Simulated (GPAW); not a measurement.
Records of electronic-structure calculations.

```
! title: 2H-CrSeTe monolayer in an electric field
! method: GPAW, PAW setups; slab in vacuum (and 2 further levels or steps)
! program: GPAW 26.7.0
! settings of one run: mode pw, cutoff 400 eV, PBE, k mesh (9, 9), fermi-dirac smearing, smearing width 0.05 eV, nbands 160, dipole on, probe 5.8 Å, vac 8 Å
! cost: 10 runs, 8.1 min in all on 1 thread of Arm Neoverse V2, shared host (the runs of this entry)
! notes: This run has no spin polarisation, although Cr can carry a moment. The levels nearest the Fermi level on the mesh lie 0.634 eV apart, so the slab is gapped there: the smearing puts the Fermi level inside the gap, and from either face the ionisation energy is the work function plus 0.35 eV. Both are Kohn-Sham levels on the mesh, and semilocal gaps are too small, so the affinity tends to come out too large and the ionisation energy too small. The relaxation of atoms and cell ran in a fully periodic cell without the dipole layer, so the atoms of this polar layer felt a small spurious field. The runs had no spin polarisation, so a magnetic state, which thin layers of d-metal atoms can have, wasn’t tested. The layer’s cell and atoms come from the relaxation; spin-orbit coupling and temperature are left out.
! work function, upper and lower face (Fermi level placed in the gap by the smearing): 5.132 and 4.344 eV
! ionisation energy from the upper face (highest filled level on the mesh): 5.48 eV
! electron affinity from the upper face (lowest empty Kohn-Sham level on the mesh): 4.84 eV
! dipole along the normal: -0.0424 e Å
! induced dipole per field: 0.312 e Å per V/Å
! out-of-plane polarisability per area, α/(ε0 A): 5.83 Å
CELL_PARAMETERS angstrom
3.34555 0.00000 0.00000
-1.67278 2.89734 0.00000
0.00000 0.00000 19.27850
ATOMIC_POSITIONS crystal
Te 0.33333 0.66667 0.41497
Cr 0.00000 0.00000 0.50676
Se 0.33333 0.66667 0.58503
```

[Logs are printed without paths, hosts, clocks, repeated set-up lines and the standing remarks that a program may print on its own settings, such as how far it seeks lower states.]

[Hosts, paths, dates, database ids (printed as entryN), source tags and the programs' standing remarks are cut or masked in the printed files.]
